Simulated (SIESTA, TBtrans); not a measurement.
**17 atomic layers of GaAs(001), As-terminated, between Pt(100) leads (relaxed at zero bias, lead layers held): electron transport**

Aim: how much does the transmission of 17 atomic layers of GaAs(001), As-terminated, between Pt(100) leads (relaxed at zero bias, lead layers held) hang on the level of theory, and what does each level cost? The current runs along the third cell vector; the first and last atoms are layers of the leads.

Main program and level: SIESTA 5.4.2 and TBtrans 5.4.2; PBE, numerical atomic orbitals (DZP), PseudoDojo norm-conserving files converted to PSML; other levels are named step by step, in the first sound run; inputs show where later runs differ.

### 1. The structure

The cell holds 43 atoms: 26 Pt, 9 As and 8 Ga. Cell: a = 3.970 Å, b = 3.970 Å, c = 50.759 Å, α = 90.0°, β = 90.0°, γ = 90.0°. Regions: left electrode layer, 8 atoms (8 Pt); scattering region, 27 atoms (10 Pt, 9 As and 8 Ga); right electrode layer, 8 atoms (8 Pt). The structure's axis is c.

### 2. Relaxation with the leads held

Contact distances set the coupling to the leads, so they are relaxed before any transport step; the lead layers are held so that they stay copies of the electrode cell.

The input, RELAX.fdf:

```
SystemLabel RELAX
NumberOfAtoms 43
NumberOfSpecies 3
%block ChemicalSpeciesLabel
  1 78 Pt
  2 33 As
  3 31 Ga
%endblock ChemicalSpeciesLabel
LatticeConstant 1.0 Ang
%block LatticeVectors
  3.970000 0.000000 0.000000
  0.000000 3.970000 0.000000
  0.000000 0.000000 50.758668
%endblock LatticeVectors
AtomicCoordinatesFormat Ang
%block AtomicCoordinatesAndAtomicSpecies
  0.000000 0.000000 0.992500 1
  1.985000 1.985000 0.992500 1
  1.985000 0.000000 2.977500 1
  0.000000 1.985000 2.977500 1
  0.000000 0.000000 4.962500 1
  1.985000 1.985000 4.962500 1
  1.985000 0.000000 6.947500 1
  0.000000 1.985000 6.947500 1
  0.000000 0.000000 8.932500 1
  1.985000 1.985000 8.932500 1
  1.985000 0.000000 10.917500 1
  0.000000 1.985000 10.917500 1
  0.000000 0.000000 12.642804 2
  1.985000 0.000000 14.110808 3
  1.985000 1.985000 15.578812 2
  0.000000 1.985000 17.046816 3
  0.000000 0.000000 18.514819 2
  1.985000 0.000000 19.982823 3
  1.985000 1.985000 21.450827 2
  0.000000 1.985000 22.918830 3
  0.000000 0.000000 24.386834 2
  1.985000 0.000000 25.854838 3
  1.985000 1.985000 27.322842 2
  0.000000 1.985000 28.790845 3
  0.000000 0.000000 30.258849 2
  1.985000 0.000000 31.726853 3
  1.985000 1.985000 33.194857 2
  0.000000 1.985000 34.662860 3
  0.000000 0.000000 36.130864 2
  1.985000 0.000000 37.856168 1
  0.000000 1.985000 37.856168 1
  0.000000 0.000000 39.841168 1
  1.985000 1.985000 39.841168 1
  1.985000 0.000000 41.826168 1
  0.000000 1.985000 41.826168 1
  0.000000 0.000000 43.811168 1
  1.985000 1.985000 43.811168 1
  1.985000 0.000000 45.796168 1
  0.000000 1.985000 45.796168 1
  0.000000 0.000000 47.781168 1
  1.985000 1.985000 47.781168 1
  1.985000 0.000000 49.766168 1
  0.000000 1.985000 49.766168 1
%endblock AtomicCoordinatesAndAtomicSpecies
XC.Functional GGA
XC.Authors PBE
PAO.BasisSize DZP
PAO.EnergyShift 0.01 Ry
PAO.SplitNorm 0.15
Mesh.Cutoff 200 Ry
ElectronicTemperature 1200 K
Spin non-polarized
MaxSCFIterations 100
SCF.MustConverge false
SCF.DM.Tolerance 0.001
SCF.H.Tolerance 0.01 eV
SCF.Mixer.Method Pulay
SCF.Mixer.Weight 0.1
SCF.Mixer.History 8
WriteMullikenPop 1
%block kgrid.MonkhorstPack
  4 0 0 0.0
  0 4 0 0.0
  0 0 1 0.0
%endblock kgrid.MonkhorstPack
Diag.ParallelOverK true
MD.TypeOfRun Broyden
MD.Steps 14
MD.MaxForceTol 0.1 eV/Ang
MD.MaxDispl 0.15 Ang
Geometry.Must.Converge false
WriteForces true
WriteMDXmol true
%block Geometry.Constraints
  atom [1 -- 8]
  atom [36 -- 43]
%endblock Geometry.Constraints
```

On the command line:

```
OMP_NUM_THREADS=1 mpirun -n 4 siesta RELAX.fdf > relax.out
```

Log:

```text
[set-up: chosen lines alone; mixer, timer, moment and ruler lines and repeats of a warning are left out throughout]
                           *  WELCOME TO SIESTA  *
reinit: Reading from file RELAX.fdf
reinit: System Label: RELAX
Semicore shell(s) with  8 electrons included in the valence for Pt
Semicore shell(s) with 10 electrons included in the valence for As
Semicore shell(s) with 10 electrons included in the valence for Ga
%block PAO.Basis                 # Define Basis set
# WARNING: This information might be incomplete!
Pt                    5                    # Species label, number of l-shells
 n=5   0   1                         # n, l, Nzeta
   2.496
   1.000
 n=6   0   2                         # n, l, Nzeta
   6.393      4.658
   1.000      1.000
 n=5   1   1                         # n, l, Nzeta
   2.949
   1.000
 n=6   1   1                         # n, l, Nzeta
   6.393
   1.000
 n=5   2   2                         # n, l, Nzeta
   4.859      3.270
   1.000      1.000
As                    4                    # Species label, number of l-shells
 n=4   0   2                         # n, l, Nzeta
   4.878      3.442
   1.000      1.000
 n=4   1   2                         # n, l, Nzeta
   6.330      4.543
   1.000      1.000
 n=3   2   1                         # n, l, Nzeta
   2.547
   1.000
 n=4   2   1                         # n, l, Nzeta
   6.330
   1.000
Ga                    4                    # Species label, number of l-shells
 n=4   0   2                         # n, l, Nzeta
   5.761      4.135
   1.000      1.000
 n=4   1   2                         # n, l, Nzeta
   7.969      5.866
   1.000      1.000
 n=3   2   1                         # n, l, Nzeta
   3.094
   1.000
 n=4   2   1                         # n, l, Nzeta
   7.969
   1.000
%endblock PAO.Basis
siesta: System type = bulk
initatomlists: Number of atoms, orbitals, and projectors:     43   800  1138
redata: Spin configuration                          = none
redata: Mesh Cutoff                                 =   200.0000 Ry
redata: Max. number of SCF Iter                     =      100
Total number of electrons:   707.000000
siesta: k-grid: Number of k-points = 11
  [ 1 -- 8 ]
  [ 36 -- 43 ]
                        Begin Broyden opt. move =      0
Attempting to read DM from file... Failed...
InitMesh: MESH = 36 x 36 x 432 = 559872
InitMesh: Mesh cutoff (required, used) =   200.000   200.193 Ry
[...]
iscf     Eharris(eV)        E_KS(eV)     FreeEng(eV)     dDmax    Ef(eV) dHmax(eV)
   scf:    1  -101988.542165  -123983.976321  -123985.456640  1.000180 -0.117360790.700659
   scf:    2  6245510.763900  1898746.385982  1898746.132296120.134618-22.475946**********
   scf:    3  -214640.104517  -117368.727701  -117369.474573120.513694 -1.463208827.585560
   scf:    4  -113669.646178  -123063.219493  -123063.760197  6.038396 -2.775939821.040725
   scf:    5  -134821.045920  -134864.808208  -134866.165956  0.533946 -1.835149 46.600812
   scf:    6  -134834.971696  -134924.961138  -134926.410974  0.237241 -1.851516 34.588477
   scf:    7  -134845.837416  -134910.555282  -134912.005288  0.050138 -1.855701 50.124074
   scf:    8  -134589.646217  -134857.513342  -134858.994549  0.240039 -1.968403 93.679689
   scf:    9  -134665.417013  -134908.751464  -134910.249699  0.203207 -2.311886 60.888107
   scf:   10  -134302.164745  -134665.864599  -134667.289320  0.145200 -2.556925143.864240
   scf:   11  -135025.548536  -134963.501340  -134965.016042  0.133895 -2.453653 19.697122
   scf:   12  -134972.181727  -134971.562583  -134973.120064  0.121966 -2.732747  7.665668
[... 106 or more further cycles, with the geometry moves between them ...]
   scf:    3  -151251.050579  -133788.761262  -133789.876591 53.666660 -2.729805277.564192
   scf:    4  -133466.398643  -134170.442244  -134171.738700  0.315586 -2.644673219.093633
   scf:    5  -134886.606735  -134956.242481  -134957.761850  0.239164 -2.788909 31.291747
   scf:    6  -134966.515018  -134971.378105  -134972.899378  0.041946 -2.797845 10.447148
   scf:    7  -134973.093579  -134972.794977  -134974.321455  0.013333 -2.787787  3.074875
   scf:    8  -134972.589399  -134972.818460  -134974.345620  0.007160 -2.784757  2.562834
   scf:    9  -134972.917984  -134972.932670  -134974.459997  0.005339 -2.783127  0.737303
   scf:   10  -134972.850829  -134972.914215  -134974.441087  0.003602 -2.782550  1.350240
   scf:   11  -134972.937432  -134972.945451  -134974.472878  0.002837 -2.783408  0.449910
   scf:   12  -134972.950763  -134972.949628  -134974.476557  0.000701 -2.784306  0.059275
   scf:   13  -134972.949605  -134972.949631  -134974.476586  0.000097 -2.784356  0.054723
   scf:   14  -134972.949621  -134972.949646  -134974.476630  0.000100 -2.784354  0.009346
SCF Convergence by DM+H criterion
max |DM_out - DM_in|         :     0.0000996144
max |H_out - H_in|      (eV) :     0.0093457832
SCF cycle converged after 14 iterations
[...]
siesta: E_KS(eV) =          -134972.9496
[...]
Max    0.084459    constrained
[...]
outcoor: Relaxed atomic coordinates (Ang):
[...]
siesta: Final energy (eV):
siesta:  Band Struct. =  -21018.828595
siesta:       Kinetic =   58708.515311
siesta:       Hartree =  318854.235124
siesta:         Edftu =       0.000000
siesta:       Eso     =       0.000000
siesta:    Ext. field =       0.000000
siesta:         Exch. =  -25634.265136
siesta:         Corr. =   -1557.119660
siesta:     Bulk bias =       0.000000
siesta:   Exch.-corr. =  -27191.384796
siesta:  Ion-electron = -698510.837551
siesta:       Ion-ion =  213166.522265
siesta:       Ekinion =       0.000000
siesta: D3 dispersion =       0.000000
siesta:         Total = -134972.949646
siesta:         Fermi =      -2.784354
[...]
WARNING: BASIS_ENTHALPY and BASIS_HARRIS_ENTHALPY files are deprecated. They will be removed in future releases.
[...]
Job completed
Job completed
```

The job ended after 15 min (4 MPI ranks of Arm Neoverse V1, shared host; peak memory 1.5 GiB).

The steps of the relaxation:

```csv
step,energy less that of the first step (eV)
1,0.0000
2,-0.1548
3,-0.3354
4,-0.3494
5,-0.3628
```

The atoms that moved most (Å):

```csv
atom,dx,dy,dz,length
As29,0.000,0.000,0.097,0.097
As13,0.000,0.000,-0.096,0.096
Pt12,0.000,0.000,0.083,0.083
Pt30,0.000,0.000,-0.082,0.082
Pt31,0.000,0.000,0.074,0.074
Pt11,0.000,0.000,-0.072,0.072
Pt33,0.000,0.000,0.049,0.049
Pt10,0.000,0.000,-0.044,0.044
```

Numbers from this step:

* free energy: -134974.4766 eV
* Fermi energy: -2.784 eV
* orbitals: 800
* largest force component on a free atom: 0.08446 eV/Å
* geometry steps: 6

The path lists 5 of the run's 6 geometries; the energy of the last one is missing from the table. From the first geometry to the last the energy changes by -0.367 eV.

### 3. The electrode

This step: PBE, numerical atomic orbitals (DZP), PseudoDojo norm-conserving files converted to PSML; periodic bulk run (SIESTA 5.4.2).

System of this step: principal layer of the lead. The cell holds 8 atoms: 8 Pt. Its edges and angles: a = 3.970 Å, b = 3.970 Å, c = 7.940 Å, α = 90.0°, β = 90.0°, γ = 90.0°. The structure's axis is c.

First the electrode alone: a periodic run of one principal layer, saved for the self-energies. Its Fermi level is the reference for all that follows.

The input, ELEC.fdf:

```
SystemLabel ELEC
NumberOfAtoms 8
NumberOfSpecies 3
%block ChemicalSpeciesLabel
  1 78 Pt
  2 33 As
  3 31 Ga
%endblock ChemicalSpeciesLabel
LatticeConstant 1.0 Ang
%block LatticeVectors
  3.970000 0.000000 0.000000
  0.000000 3.970000 0.000000
  0.000000 0.000000 7.940000
%endblock LatticeVectors
AtomicCoordinatesFormat Ang
%block AtomicCoordinatesAndAtomicSpecies
  0.000000 0.000000 0.992500 1
  1.985000 1.985000 0.992500 1
  1.985000 0.000000 2.977500 1
  0.000000 1.985000 2.977500 1
  0.000000 0.000000 4.962500 1
  1.985000 1.985000 4.962500 1
  1.985000 0.000000 6.947500 1
  0.000000 1.985000 6.947500 1
%endblock AtomicCoordinatesAndAtomicSpecies
XC.Functional GGA
XC.Authors PBE
PAO.BasisSize DZP
PAO.EnergyShift 0.01 Ry
PAO.SplitNorm 0.15
Mesh.Cutoff 300 Ry
ElectronicTemperature 300 K
Spin non-polarized
MaxSCFIterations 200
SCF.MustConverge true
SCF.DM.Tolerance 0.0001
SCF.H.Tolerance 0.001 eV
SCF.Mixer.Method Pulay
SCF.Mixer.Weight 0.05
SCF.Mixer.History 10
WriteMullikenPop 1
%block kgrid.MonkhorstPack
  8 0 0 0.0
  0 8 0 0.0
  0 0 12 0.0
%endblock kgrid.MonkhorstPack
Diag.ParallelOverK true
TS.HS.Save true
TS.DE.Save true
```

On the command line:

```
OMP_NUM_THREADS=1 mpirun -n 4 siesta ELEC.fdf > periodic.lead.out
```

Log:

```text
[set-up: chosen lines alone; mixer, timer, moment and ruler lines and repeats of a warning are left out throughout]
                           *  WELCOME TO SIESTA  *
reinit: Reading from file ELEC.fdf
reinit: System Label: ELEC
Semicore shell(s) with  8 electrons included in the valence for Pt
Semicore shell(s) with 10 electrons included in the valence for As
Semicore shell(s) with 10 electrons included in the valence for Ga
%block PAO.Basis                 # Define Basis set
# WARNING: This information might be incomplete!
Pt                    5                    # Species label, number of l-shells
 n=5   0   1                         # n, l, Nzeta
   2.496
   1.000
 n=6   0   2                         # n, l, Nzeta
   6.393      4.658
   1.000      1.000
 n=5   1   1                         # n, l, Nzeta
   2.949
   1.000
 n=6   1   1                         # n, l, Nzeta
   6.393
   1.000
 n=5   2   2                         # n, l, Nzeta
   4.859      3.270
   1.000      1.000
As                    4                    # Species label, number of l-shells
 n=4   0   2                         # n, l, Nzeta
   4.878      3.442
   1.000      1.000
 n=4   1   2                         # n, l, Nzeta
   6.330      4.543
   1.000      1.000
 n=3   2   1                         # n, l, Nzeta
   2.547
   1.000
 n=4   2   1                         # n, l, Nzeta
   6.330
   1.000
Ga                    4                    # Species label, number of l-shells
 n=4   0   2                         # n, l, Nzeta
   5.761      4.135
   1.000      1.000
 n=4   1   2                         # n, l, Nzeta
   7.969      5.866
   1.000      1.000
 n=3   2   1                         # n, l, Nzeta
   3.094
   1.000
 n=4   2   1                         # n, l, Nzeta
   7.969
   1.000
%endblock PAO.Basis
siesta: System type = bulk
initatomlists: Number of atoms, orbitals, and projectors:      8   152   256
redata: Spin configuration                          = none
redata: Mesh Cutoff                                 =   300.0000 Ry
redata: Max. number of SCF Iter                     =      200
Total number of electrons:   144.000000
siesta: k-grid: Number of k-points = 424
Attempting to read DM from file... Failed...
InitMesh: MESH = 48 x 48 x 90 = 207360
InitMesh: Mesh cutoff (required, used) =   300.000   355.096 Ry
[...]
iscf     Eharris(eV)        E_KS(eV)     FreeEng(eV)     dDmax    Ef(eV) dHmax(eV)
   scf:    1   -28371.127373   -28402.120645   -28402.149347  1.024533  0.466691  9.488851
   scf:    2   -28409.007988   -28405.614736   -28405.644278  0.077536  0.211273  8.510720
   scf:    3   -28426.274392   -28419.865586   -28419.902505  0.588561 -2.044163  0.101860
   scf:    4   -28419.871325   -28419.872344   -28419.909075  0.014690 -1.982768  0.155258
   scf:    5   -28419.874592   -28419.873744   -28419.911260  0.011533 -2.054573  0.011317
   scf:    6   -28419.873745   -28419.873745   -28419.911264  0.000118 -2.055221  0.009503
   scf:    7   -28419.873738   -28419.873744   -28419.911273  0.000676 -2.060501  0.000355
mix: Pulay -- inversion failed, > SVD [rank/size] 3 / 6
   scf:    8   -28419.873744   -28419.873744   -28419.911273  0.000019 -2.060435  0.000077
SCF Convergence by DM+H criterion
max |DM_out - DM_in|         :     0.0000192685
max |H_out - H_in|      (eV) :     0.0000774599
SCF cycle converged after 8 iterations
[...]
siesta: E_KS(eV) =           -28419.8737
[...]
Max    0.005025    constrained
[...]
siesta: Final energy (eV):
siesta:  Band Struct. =   -4672.665857
siesta:       Kinetic =    8100.713363
siesta:       Hartree =    4254.473955
siesta:         Edftu =       0.000000
siesta:       Eso     =       0.000000
siesta:    Ext. field =       0.000000
siesta:         Exch. =   -4855.865259
siesta:         Corr. =    -313.940213
siesta:     Bulk bias =       0.000000
siesta:   Exch.-corr. =   -5169.805471
siesta:  Ion-electron =  -17576.542011
siesta:       Ion-ion =  -18028.713579
siesta:       Ekinion =       0.000000
siesta: D3 dispersion =       0.000000
siesta:         Total =  -28419.873744
siesta:         Fermi =      -2.060435
[...]
WARNING: BASIS_ENTHALPY and BASIS_HARRIS_ENTHALPY files are deprecated. They will be removed in future releases.
[...]
Mulliken Atomic Populations:
Atom #   charge [q] valence [e]  Species
     1     0.000000   18.000000  Pt
     2    -0.000000   18.000000  Pt
     3     0.000000   18.000000  Pt
     4    -0.000000   18.000000  Pt
     5     0.000000   18.000000  Pt
     6    -0.000000   18.000000  Pt
     7     0.000000   18.000000  Pt
     8    -0.000000   18.000000  Pt
--------------------
 Total     0.000000
[...]
Job completed
Job completed
```

Wall time 25 s (4 MPI ranks); peak memory 0.84 GiB.

Numbers from this step:

```yaml
free_energy: -28419.9113 eV
fermi_energy: -2.060 eV
orbitals: 152
largest_coupling_past_the_next_principal_layer: 0 eV
```

SIESTA lists orbital radii in bohr. The longest on the lead's atoms, 6.39 bohr, is 3.38 Å, so two such orbitals overlap up to 6.77 Å; the nearest atoms of layers two apart are 10.12 Å apart. The projectors of the pseudopotentials let the Hamiltonian reach a little farther than the overlap.

The open system couples each principal layer to its neighbours alone. The stored Hamiltonian has no element past the next layer.

[end of part 1 of 3]

[Logs are printed without paths, hosts, clocks, repeated set-up lines and the standing remarks that a program may print on its own settings, such as how far it seeks lower states.]

[Hosts, paths, dates, database ids (printed as entryN), source tags and the programs' standing remarks are cut or masked in the printed files.]

[The hand estimate by Mott's formula is printed only where it lies within 25 % of the full integral.]
